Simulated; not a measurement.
# Collinear magnetic orders of 1 ML Ni on Ru(0001), fcc site, 3 substrate layers, part 2 of 2

Aim: find out whether 1 ML Ni on Ru(0001), fcc site, 3 substrate layers carries moments, and which collinear order costs least.

Plane-wave spin-polarised DFT; first run at PBEsol; each input names its own settings.

So far: Set-up; Coarse relaxation; Relaxation.

## (4) Start 1: ferro +

Level of this step: PBEsol; plane-wave spin-polarised DFT, collinear, PAW, self-consistent single point; PAW set soft_1.

The density is converged from the given moments; the state reached depends on that start.

All moments start parallel, the simplest order.

File input.yaml:

```yaml
crystal:
  lattice:
    - [2.70580027, 0.0, 0.0]
    - [-1.35290013, 2.34329177, 0.0]
    - [0.0, 0.0, 20.351364]
  atoms:
    - { symbol: Ru, position: [0.0, 0.0, 0.34990538] }
    - { symbol: Ru, position: [0.66666667, 0.33333333, 0.44972404] }
    - { symbol: Ru, position: [0.0, 0.0, 0.55294894] }
    - { symbol: Ni, position: [0.33333333, 0.66666667, 0.65093464], spin: 1.0 }
magnetization:
  spin_polarized: true
kpoints:
  mp_grid: { grid: [14, 14, 1] }
hamiltonian:
  xc: pbesol
  pseudopotentials: { kind: paw, paw: { folder: soft_1 }, xc_functional: pbe }
scf:
  occupations: { method: fermi_dirac, width: 0.15 }
checkpoint:
  write: ground.run
  compress: false
  write_wavefunctions: false
  write_every: 100000
```

Command:

```
$ dft run input.yaml --threads 4 --pin off --max-ram 8192MiB --backend cpu --events-out ev --progress --plain --runs-dir out
```

Numbers of over 12 decimals in the logs are rounded to 6 here.

The log of the run:

```text
[...]
Crystal: 4 atoms, lattice volume = 129.037 Å³
Basis set: ecut = 420 eV, 2559 PW (Γ)
Bands: 42, of which v1, the nominal top of the filled ones, is band 33 counted from 1 (32 counted from 0)
Symmetry: 6 space group operations
[...]
k-points: 24 of 196 (time reversal used)
[...]
Starting moments: Σ|m| = 1 μB on 1 of 4 sites
[...]
SCF iter   1: F=—  HF=-23253.543942 eV  |F-HF|=—  |Δ(HF+E_count)|=         —  Δρ=4.89e-2 (↑3.95e-2 ↓4.89e-2)  dr2=1.86e1  dr2_m=4.64e-1  M=0.491 μB ∫|m|=0.546 μB  β_m=0.30  ethr=3.10e-3  ⟨swp⟩=9.0  Hψ=9758  notcnv=0
[...]
SCF iter  20: F=-23252.384041 eV  HF=-23252.384041 eV  |F-HF|=1.00e-9  |Δ(HF+E_count)|=  1.24e-10  Δρ=3.66e-7 (↑3.66e-7 ↓2.90e-7)  dr2=1.04e-9  dr2_m=1.08e-11  M=0.000 μB ∫|m|=0.000 μB  ethr=3.22e-12  ⟨swp⟩=1.8  Hψ=2798  notcnv=0
SCF 1 converged in 20 iterations: F = -23252.384041 eV  dr2 = 1.04e-9
[...]
Starting moments: Σ|m| = 11 μB on 4 of 4 sites
SCF iter   1: F=—  HF=-23253.383344 eV  |F-HF|=—  |Δ(HF+E_count)|=         —  Δρ=1.43e-1 (↑1.28e-1 ↓1.43e-1)  dr2=7.96e1  dr2_m=1.54e1  M=2.739 μB ∫|m|=2.802 μB  β_m=0.30  ethr=3.10e-3  ⟨swp⟩=8.2  Hψ=9833  notcnv=0
[...]
SCF iter  28: F=-23252.384041 eV  HF=-23252.384041 eV  |F-HF|=1.49e-10  |Δ(HF+E_count)|=  3.78e-10  Δρ=2.68e-7 (↑2.56e-7 ↓2.68e-7)  dr2=2.42e-10  dr2_m=5.31e-11  M=-0.000 μB ∫|m|=0.000 μB  ethr=1.69e-12  ⟨swp⟩=1.3  Hψ=6577  notcnv=0
SCF 2 converged in 28 iterations: F = -23252.384041 eV  dr2 = 2.42e-10
[...]
SCF converged after 20 iterations
Magnetization: 0.0001 μB (33.0000 up, 33.0000 down)
Absolute magnetization: 0.0001 μB (∫|ρ↑−ρ↓|, with the PAW one-centre terms)
[...]
Per-site moments (μB) at R_I (Å): [(-5.493536187354426e-6, 1.057097), (-3.9300278951233125e-6, 1.057097), (1.0461037659002341e-5, 1.044941), (5.3244378903849133e-5, 1.044941)]
Free energy (F): -23252.384041 eV
[...]
Internal energy: -23252.008739 eV  (E = F + TS)
E sigma→0 (E₀):  -23252.196390 eV
Entropy (-TS):   -0.375301 eV (-93.825 meV/atom)
Fermi energy:    5.909691 eV
[...]
```

It took 34 s on 4 threads of Arm Neoverse V1, shared host; peak memory 0.52 GiB; 2.2 min of CPU time.

In the SCF lines HF is the Harris–Foulkes energy and dr2 the Hartree energy of the density residual, in eV; the loop may stop once dr2 is under the threshold and the program's other checks hold. Hψ counts applications of the Hamiltonian.

Site moment by atom:

```tsv
atom	site moment (μB)
Ru1	0.0000
Ru2	0.0000
Ru3	0.0000
Ni4	0.0001
```

The run ends non-magnetic by the rule used here (no moment over 0.15 μB; the largest is 0.000).

## (5) Run 2 (antiferro q=(0,1/2,0) +−)

Wavevectors q are in fractions of the reciprocal vectors of the first cell as typed.

Opposed moments come next; the k mesh has the same density, so that energies compare.

This order needs a doubled cell of 8 atoms.

input.yaml, the sections that differ from step 4:

```yaml
crystal:
  lattice:
    - [2.70580027, 0.0, 0.0]
    - [-2.70580026, 4.68658354, 0.0]
    - [0.0, 0.0, 20.351364]
  atoms:
    - { symbol: Ru, position: [0.0, 0.0, 0.34990538] }
    - { symbol: Ru, position: [0.0, 0.5, 0.34990538] }
    - { symbol: Ru, position: [0.66666667, 0.166666665, 0.44972404] }
    - { symbol: Ru, position: [0.66666667, 0.666666665, 0.44972404] }
    - { symbol: Ru, position: [0.0, 0.0, 0.55294894] }
    - { symbol: Ru, position: [0.0, 0.5, 0.55294894] }
    - { symbol: Ni, position: [0.33333333, 0.333333335, 0.65093464], spin: 1.0 }
    - { symbol: Ni, position: [0.33333333, 0.833333335, 0.65093464], spin: -1.0 }
kpoints:
  mp_grid: { grid: [14, 7, 1] }
output:
  write_density: true
  write_potential: true
  elf: true
  volumetric_format: npy
# magnetization, hamiltonian, scf, checkpoint: as in step 4
```

The log of the run:

```text
[...]
Crystal: 8 atoms, lattice volume = 258.075 Å³
Basis set: ecut = 420 eV, 5067 PW (Γ)
Bands: 83, of which v1, the nominal top of the filled ones, is band 66 counted from 1 (65 counted from 0)
Symmetry: 2 space group operations
[...]
k-points: 32 of 98 (time reversal used)
[...]
Starting moments: Σ|m| = 2 μB on 2 of 8 sites
Starting magnetic order: antiferromagnet; a translation exchanges its spin sublattices: spin-degenerate at every k-point
[...]
SCF iter   1: F=—  HF=-46507.079611 eV  |F-HF|=—  |Δ(HF+E_count)|=         —  Δρ=4.85e-2 (↑4.85e-2 ↓4.85e-2)  dr2=3.78e1  dr2_m=1.78e0  M=0.000 μB ∫|m|=0.704 μB  β_m=0.30  ethr=3.10e-3  ⟨swp⟩=8.8  Hψ=12413  notcnv=0  defer=12
[...]
SCF iter  17: F=-46504.768081 eV  HF=-46504.768081 eV  |F-HF|=1.37e-9  |Δ(HF+E_count)|=  9.46e-11  Δρ=3.52e-7 (↑3.51e-7 ↓3.52e-7)  dr2=1.52e-9  dr2_m=3.89e-11  M=0.000 μB ∫|m|=0.000 μB  ethr=1.59e-12  ⟨swp⟩=8.7  Hψ=8392  notcnv=0
SCF 1 converged in 17 iterations: F = -46504.768081 eV  dr2 = 1.52e-9
[...]
Starting moments: Σ|m| = 22 μB on 8 of 8 sites
SCF iter   1: F=—  HF=-46506.819676 eV  |F-HF|=—  |Δ(HF+E_count)|=         —  Δρ=1.58e-1 (↑1.58e-1 ↓1.09e-1)  dr2=1.63e2  dr2_m=3.12e1  M=5.019 μB ∫|m|=5.472 μB  β_m=0.30  ethr=3.10e-3  ⟨swp⟩=7.8  Hψ=25016  notcnv=0
[...]
SCF iter  32: F=-46504.768081 eV  HF=-46504.768081 eV  |F-HF|=2.47e-10  |Δ(HF+E_count)|=  8.88e-10  Δρ=1.69e-7 (↑1.63e-7 ↓1.69e-7)  dr2=6.94e-11  dr2_m=5.04e-11  M=0.000 μB ∫|m|=0.000 μB  ethr=1.00e-12  ⟨swp⟩=1.1  Hψ=14668  notcnv=0
SCF 2 converged in 32 iterations: F = -46504.768081 eV  dr2 = 6.94e-11
[...]
WARN: The output density's exchange-correlation potential varies sharply where the density is thin. Do not read a vacuum level from v_tot or v_xc, or from such a field of the output density. On a cell that repeats whose density bears no net charge and no dipole along the vacuum's axis use v_es (v_loc + v_h of the components); under efield.dipole_correction with no amplitude use v_es + v_field, which holds any externa [...]
SCF converged after 17 iterations
Magnetization: 0.0000 μB (66.0000 up, 66.0000 down)
Absolute magnetization: 0.0000 μB (∫|ρ↑−ρ↓|, with the PAW one-centre terms)
[...]
Per-site moments (μB) at R_I (Å): [(-9.572351416896377e-6, 1.057097), (9.572351416896377e-6, 1.057097), (2.821782337761351e-7, 1.057097), (-2.8217823377613496e-7, 1.057097), (-4.0807533540992764e-6, 1.044941), (4.0807533540992764e-6, 1.044941), (5.349877734228515e-6, 1.044941), (-5.349877734228516e-6, 1.044941)]
Free energy (F): -46504.768081 eV
[...]
Internal energy: -46504.017479 eV  (E = F + TS)
E sigma→0 (E₀):  -46504.392780 eV
Entropy (-TS):   -0.750602 eV (-93.825 meV/atom)
Fermi energy:    5.909686 eV
[...]
--- Band table (eV; the first three rows and the last of 64) ---
  k-point 0 ↑: bands = [... 62 lower, 5.2790, 5.6309, 5.7337, 5.9217, 6.0410, 6.1523, 6.5948, 6.5948, ... 13 higher]
  k-point 1 ↑: bands = [... 62 lower, 5.3567, 5.4910, 5.5565, 5.7085, 5.7710, 6.0931, 6.3043, 6.5767, ... 13 higher]
  k-point 2 ↑: bands = [... 62 lower, 5.0673, 5.3569, 5.4371, 5.5363, 5.5371, 5.5538, 6.2683, 6.4154, ... 13 higher]
  k-point 31 ↓: bands = [... 62 lower, 5.5542, 5.5542, 6.1182, 6.1182, 6.4015, 6.4015, 6.9299, 6.9300, ... 13 higher]
```

Elapsed: 5.1 min, on 4 threads; peak memory 1.6 GiB; 20 min of CPU time.

The site moment vanishes on all atoms.

The run ends non-magnetic by the rule used here (no moment over 0.15 μB; the largest is 0.000).

## (6) What came out

```
lowest state found        : non-magnetic
starts that kept a moment : 0 of 2
```

None of the 2 starts keeps a moment, so these runs find no magnetism at this level; orders in larger cells may still exist. The runs' energies spread over under 0.001 meV an atom.

To bear in mind: Only free energies at a smearing of 0.15 eV are compared; with states at the Fermi level the differences shift at zero width. Only 1 distinct collinear end states were compared; further patterns, canted and longer-period orders are not in the ranking.

[Logs and program files are shortened in this print: banners, set-up blocks, solver, clock and traceback lines can be left out without a mark of their own.]

[Logs are printed without paths, hosts, clocks, repeated set-up lines and the standing remarks that a program may print on its own settings, such as how far it seeks lower states.]

[Hosts, paths, dates, database ids (printed as entryN), source tags and the programs' standing remarks are cut or masked in the printed files.]

[Where a cell is said to come from a database of computed structures, the database is the Materials Project.]
